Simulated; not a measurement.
# K on Mo(110): change of the work function, part 3 of 5

How does one ordered layer of K (longbridge site) change the work function of Mo(110), and what dipole does each adsorbate carry?

Plane-wave DFT, PBE, built-in PAW (the session's first sound run).

So far, work function, upper face (eV): step 2 (the clean slab) 4.60; step 3 (adsorbate added) 1.65; step 5 (the slab at 0.25 ML, atoms frozen) 1.65.

## 6. The substrate of the 0.25 ML cell alone

System of this step: K/Mo(110), substrate alone, atoms held. The cell holds 16 atoms: 16 Mo. Cell: a = 5.456 Å, b = 5.456 Å, c = 28.025 Å, α = 90.0°, β = 90.0°, γ = 70.5°. Vacuum lies along c.

The second part, atoms unmoved.

Contents of input.yaml:

```yaml
crystal:
  lattice:
    - [4.4547727214, -3.15, 0.0]
    - [4.4547727214, 3.15, 0.0]
    - [0.0, 0.0, 28.0247203172]
  atoms:
    - { symbol: Mo, position: [0.0, 0.0, 0.3211450426] }
    - { symbol: Mo, position: [0.25, 0.25, 0.4006243857] }
    - { symbol: Mo, position: [0.0, 0.0, 0.4806469667] }
    - { symbol: Mo, position: [0.249530743, 0.249530743, 0.5585932891] }
    - { symbol: Mo, position: [0.0, 0.5, 0.3211450426] }
    - { symbol: Mo, position: [0.25, 0.75, 0.4006243857] }
    - { symbol: Mo, position: [0.0, 0.5, 0.4806216766] }
    - { symbol: Mo, position: [0.2517670013, 0.7482329987, 0.5575278661] }
    - { symbol: Mo, position: [0.5, 0.0, 0.3211450426] }
    - { symbol: Mo, position: [0.75, 0.25, 0.4006243857] }
    - { symbol: Mo, position: [0.5, 0.0, 0.4806216766] }
    - { symbol: Mo, position: [0.7482329987, 0.2517670013, 0.5575278661] }
    - { symbol: Mo, position: [0.5, 0.5, 0.3211450426] }
    - { symbol: Mo, position: [0.75, 0.75, 0.4006243857] }
    - { symbol: Mo, position: [0.5, 0.5, 0.4805771667] }
    - { symbol: Mo, position: [0.750469257, 0.750469257, 0.5585932891] }
kpoints:
  mp_grid: { grid: [6, 6, 1] }
hamiltonian:
  xc: pbe
scf:
  occupations: { method: fermi_dirac, width: 0.1 }
  convergence: { dr2_threshold: 1.0e-08 }
efield:
  axis: 3
  dipole_correction: true
  ramp_position: 0.97
  ramp_width: 0.06
output:
  write_potential: true
  write_density: true
  volumetric_format: npy
```

On the command line:

```sh
dft run input.yaml --threads 4 --pin off --max-ram 6144MiB --backend cpu --events-out ev --progress --plain --runs-dir out
```

Numbers of over 12 decimals in the logs are rounded to 6 here.

The program printed:

```text
[...]
Crystal: 16 atoms, lattice volume = 786.516 Å³
Basis set: ecut = 420 eV, 15389 PW (Γ)
Bands: 135, of which v1, the nominal top of the filled ones, is band 112 counted from 1 (111 counted from 0)
Symmetry: 4 space group operations
[...]
k-points: 13 of 36
[...]
SCF iter   1: F=—  HF=-79286.660570 eV  |F-HF|=—  |Δ(HF+E_count)|=         —  Δρ=3.62e-3  dr2=6.06e-1  ethr=1.77e-3  p=0.011 e·Å  D=2.61e-3 V/Å  ΔV_dip=-0.07 eV  dr2_dipole=4.06e-3  V_vac-E_F(+/−)=4.78/4.86 eV  ⟨swp⟩=9.3  Hψ=8766  notcnv=0
[...]
SCF iter  10: F=-79286.641979 eV  HF=-79286.641979 eV  |F-HF|=1.09e-9  |Δ(HF+E_count)|=   3.41e-9  Δρ=2.70e-7  dr2=1.05e-9  ethr=4.46e-12  p=0.011 e·Å  D=2.44e-3 V/Å  ΔV_dip=-0.07 eV  dr2_dipole=7.48e-12  V_vac-E_F(+/−)=4.63/4.70 eV  ⟨swp⟩=8.7  Hψ=4140  notcnv=0
SCF 1 converged in 10 iterations: F = -79286.641979 eV  dr2 = 1.05e-9
[...]
SCF converged after 10 iterations
Free energy (F): -79286.641979 eV
[...]
Internal energy: -79286.174310 eV  (E = F + TS)
E sigma→0 (E₀):  -79286.408144 eV
Entropy (-TS):   -0.467669 eV (-29.229 meV/atom)
Fermi energy:    3.623568 eV
Dipole field:    D = 0.002437 V/Å  (p = 0.010594 e·Å, saw-weighted, corrected)
Work function:   Φ+ = 4.6267 eV   Φ− = 4.6950 eV
[...]
--- Band table (eV; the first three rows and the last of 13) ---
  k-point 0: bands = [... 108 lower, 4.1418, 4.3997, 4.6047, 4.6102, 4.6103, 4.6189, 4.6323, 4.7171, ... 19 higher]
  k-point 1: bands = [... 108 lower, 4.0540, 4.0688, 4.2197, 4.2495, 4.3342, 4.3521, 4.5808, 4.6517, ... 19 higher]
  k-point 2: bands = [... 108 lower, 3.1842, 3.2879, 3.3236, 3.5560, 3.7366, 3.9934, 4.2105, 4.2165, ... 19 higher]
  k-point 12: bands = [... 108 lower, 2.8345, 2.8463, 2.8829, 2.8932, 2.9589, 2.9706, 3.1082, 3.1189, ... 19 higher]
```

It took 47 s on 4 threads of Arm Neoverse V2, shared host; peak memory 2.9 GiB.

Numbers from this step:

```yaml
energy_at_zero_smearing: -79286.4081 eV
work_function_upper_face: 4.627 eV
work_function_lower_face: 4.695 eV
dipole_along_the_normal: 0.01059 e·Å
step_between_the_vacuum_levels: -0.06831 eV
```

The work function of the upper face is 4.63 eV.

## 7. The adsorbate layer of the 0.25 ML cell alone

System of this step: K/Mo(110), adsorbate layer alone, atoms held. The cell holds 1 atom: 1 K. Its edges and angles: a = 5.456 Å, b = 5.456 Å, c = 28.025 Å, α = 90.0°, β = 90.0°, γ = 70.5°. Vacuum lies along c.

The third part; a free layer of atoms may carry a moment, so spin is on.

input.yaml, the sections that differ from step 6:

```yaml
crystal:
  lattice:
    - [4.4547727214, -3.15, 0.0]
    - [4.4547727214, 3.15, 0.0]
    - [0.0, 0.0, 28.0247203172]
  atoms:
    - { symbol: K, position: [0.0, 0.0, 0.6684865346], spin: 1.0 }
magnetization:
  spin_polarized: true
# kpoints, hamiltonian, scf, efield, output: as in step 6
```

The program printed:

```text
[...]
Crystal: 1 atoms, lattice volume = 786.516 Å³
Basis set: ecut = 420 eV, 15389 PW (Γ)
Bands: 9, of which v1, the nominal top of the filled ones, is band 5 counted from 1 (4 counted from 0)
Symmetry: 4 space group operations
k-points: 13 of 36
[...]
Starting moments: Σ|m| = 1 μB on 1 of 1 site
[...]
SCF iter   1: F=—  HF=-1537.172789 eV  |F-HF|=—  |Δ(HF+E_count)|=         —  Δρ=7.92e-3 (↑7.92e-3 ↓7.22e-3)  dr2=3.18e-2  dr2_m=4.12e-1  M=0.068 μB ∫|m|=0.088 μB  β_m=0.30  ethr=3.48e-4  p=0.000 e·Å  D=8.91e-9 V/Å  ΔV_dip=-0.00 eV  dr2_dipole=7.51e-11  V_vac-E_F(+/−)=2.56/2.56 eV  ⟨swp⟩=1.1  Hψ=2681  notcnv=0
[...]
spin=Collinear: LDOS preconditioning applied to the charge; magnetization (m = ρ↑ − ρ↓) channel mixes plain (no charge-response kernel on spin).
SCF iter   2: F=—  HF=-1537.278983 eV  |F-HF|=—  |Δ(HF+E_count)|=   1.06e-1  Δρ=5.57e-3 (↑5.57e-3 ↓5.20e-3)  dr2=1.97e-2  dr2_m=2.09e-1  M=0.052 μB ∫|m|=0.067 μB  β_m=0.30  ethr=3.48e-4  p=0.000 e·Å  D=2.00e-7 V/Å  ΔV_dip=-0.00 eV  dr2_dipole=4.67e-10  V_vac-E_F(+/−)=2.56/2.56 eV  ⟨swp⟩=2.1  Hψ=304  notcnv=0  κ⁻¹=1.0e0(r=1)
[...]
SCF iter   8: F=—  HF=-1537.388376 eV  |F-HF|=—  |Δ(HF+E_count)|=   1.70e-3  Δρ=7.03e-4 (↑7.02e-4 ↓7.03e-4)  dr2=4.77e-8  dr2_m=3.56e-3  M=0.011 μB ∫|m|=0.014 μB  β_m=0.34  ethr=5.07e-8  p=0.000 e·Å  D=2.29e-6 V/Å  ΔV_dip=-0.00 eV  dr2_dipole=6.78e-12  V_vac-E_F(+/−)=2.47/2.47 eV  ⟨swp⟩=2.0  Hψ=359  notcnv=0
[...]
spin-set hold released at iteration 8 (site moments contracting): the magnetisation degrees of freedom join the quasi-Newton model from the next iteration; the mixer history was flushed
SCF iter   9: F=—  HF=-1537.389329 eV  |F-HF|=—  |Δ(HF+E_count)|=   9.53e-4  Δρ=4.77e-4 (↑4.76e-4 ↓4.77e-4)  dr2=2.83e-8  dr2_m=1.64e-3  M=0.009 μB ∫|m|=0.010 μB  β_m=0.63  ethr=1.11e-10  p=0.000 e·Å  D=2.16e-6 V/Å  ΔV_dip=-0.00 eV  dr2_dipole=6.67e-13  V_vac-E_F(+/−)=2.47/2.47 eV  ⟨swp⟩=9.9  Hψ=1603  notcnv=0
density mixer auto → msr1: a metal under ldos (density of states about μ 0.82 of a free-electron gas's, 22 screened modes)
SCF iter  10: F=—  HF=-1537.390150 eV  |F-HF|=—  |Δ(HF+E_count)|=   8.21e-4  Δρ=1.04e-5 (↑1.04e-5 ↓1.04e-5)  dr2=1.87e-9  dr2_m=7.75e-7  M=0.002 μB ∫|m|=0.002 μB  β_m=0.81  ethr=1.11e-10  p=0.000 e·Å  D=2.20e-6 V/Å  ΔV_dip=-0.00 eV  dr2_dipole=2.64e-13  V_vac-E_F(+/−)=2.47/2.47 eV  ⟨swp⟩=4.3  Hψ=1498  notcnv=0
[...]
SCF iter  14: F=-1537.390156 eV  HF=-1537.390156 eV  |F-HF|=4.12e-11  |Δ(HF+E_count)|=   2.19e-9  Δρ=5.08e-8 (↑4.60e-8 ↓5.08e-8)  dr2=5.92e-11  dr2_m=2.83e-12  M=0.000 μB ∫|m|=0.000 μB  ethr=1.00e-12  p=0.000 e·Å  D=2.31e-6 V/Å  ΔV_dip=-0.00 eV  dr2_dipole=1.61e-12  V_vac-E_F(+/−)=2.47/2.47 eV  ⟨swp⟩=2.9  Hψ=606  notcnv=0
SCF 1 converged in 14 iterations: F = -1537.390156 eV  dr2 = 5.92e-11
[...]
WARN: the starting moments were not kept: the SCF closed with an absolute magnetisation of 7.7e-6 μB, where they sum to 1 μB in size (1 site). That is at most 0.1 of that sum. Measured as dr2_m measures the in/out step, that magnetisation stands 1.7e-12 eV from none, at or under the dr2_threshold of 1.0e-8 eV: it is no larger than a step whose dr2_m would equal this threshold. The system may hold no moment; this SCF  [...]
[...]
SCF converged after 14 iterations
Magnetization: 0.0000 μB (4.5000 up, 4.5000 down)
Absolute magnetization: 0.0000 μB (∫|ρ↑−ρ↓|, with the PAW one-centre terms)
[...]
Per-site moments (μB) at R_I (Å): [(1.4112194749754616e-6, 2.250584)]
Free energy (F): -1537.390156 eV
[...]
Internal energy: -1537.356566 eV  (E = F + TS)
E sigma→0 (E₀):  -1537.373361 eV
Entropy (-TS):   -0.033590 eV (-33.590 meV/atom)
Fermi energy:    -2.016725 eV
Dipole field:    D = 0.000001 V/Å  (p = 0.000006 e·Å, saw-weighted, corrected)
Work function:   Φ+ = 2.4662 eV   Φ− = 2.4662 eV
[...]
--- Band table (eV; the first three rows and the last of 26) ---
[...]
```

Run time: 8.6 s. Hardware: 4 threads; peak memory 0.93 GiB; 33 s of CPU time.

This step gave:

- energy at zero smearing: -1537.3734 eV
- work function, upper face: 2.466 eV
- dipole along the normal: 6.29e-6 e·Å

At this spacing and smearing the free layer keeps no moment.

## 8. Density difference at 0.25 ML

This step: plane-wave DFT, PBE, built-in PAW; density difference on adsorption.

The densities of the parts are taken from that of the whole and averaged over planes; the first moment of what is left gives the step in the potential.

This step gave:

```
largest charge moved                 : 0.008136 e/Å²
potential step from the moved charge : -2.924 eV
```

The electron density difference oscillates, so the rows of the table below give means over windows of 1 Å about each position, cut where the curve ends. Its maxima inside the range that stand out by 2 % of the span (Å: e/Å³): 8.5: 3.4e-4, 13.0: 7.2e-4, 14.0: 1.6e-4, 15.6: 4.1e-5, 17.1: 0.0107, 19.4: -0.00224. Its minima: 11.2: -2.0e-4, 13.4: -6.7e-4, 15.3: -0.00194, 16.1: -0.00554, 18.8: -0.00311, 20.0: -0.00286.

Planar mean, whole system less its parts. Table of electron density difference by z; means over each step:

| z (Å) | electron density difference (e/Å³) |
| --- | --- |
| 4 | -7.0e-7 |
| 5 | -5.4e-6 |
| 6 | -3.4e-5 |
| 7 | -1.2e-4 |
| 8 | 1.0e-4 |
| 9 | 9.0e-5 |
| 10 | -4.3e-5 |
| 11 | -6.6e-5 |
| 12 | -6.9e-5 |
| 13 | 1.5e-4 |
| 14 | -2.0e-5 |
| 15 | -6.6e-4 |
| 16 | -0.00187 |
| 17 | 0.00890 |
| 18 | 6.3e-4 |
| 19 | -0.00276 |
| 20 | -0.00262 |
| 21 | -0.00137 |
| 22 | -2.6e-4 |
| 23 | -1.1e-6 |
| 24 | 1.9e-5 |
| 25 | 9.5e-6 |
| 26 | 3.2e-6 |
| 27 | 8.5e-7 |

Planar mean, whole system less its parts. The electrons moved below z by z:

| z (Å) | electrons moved below z (e/Å²) |
| --- | --- |
| 4 | -2.5e-7 |
| 5 | -2.5e-6 |
| 6 | -1.8e-5 |
| 7 | -9.9e-5 |
| 8 | -1.8e-4 |
| 9 | 2.8e-6 |
| 10 | 3.3e-5 |
| 11 | -2.8e-5 |
| 12 | -8.8e-5 |
| 13 | 7.8e-5 |
| 14 | -6.1e-5 |
| 15 | -4.5e-5 |
| 16 | -0.00196 |
| 17 | 0.00235 |
| 18 | 0.00806 |
| 19 | 0.00526 |
| 20 | 0.00270 |
| 21 | 6.0e-4 |
| 22 | 1.5e-5 |
| 23 | -4.0e-5 |
| 24 | -2.1e-5 |
| 25 | -7.1e-6 |
| 26 | -1.9e-6 |
| 27 | -3.3e-7 |

(Continued in part 4 of 5.)

[Logs are printed without paths, hosts, clocks, repeated set-up lines and the standing remarks that a program may print on its own settings, such as how far it seeks lower states.]

[Hosts, paths, dates, database ids (printed as entryN), source tags and the programs' standing remarks are cut or masked in the printed files.]

[Maps of the electrostatic potential energy from the program leave out the sawtooth potential of an applied field or a dipole correction, so their vacuum need not be flat; planar profiles and work functions include it.]
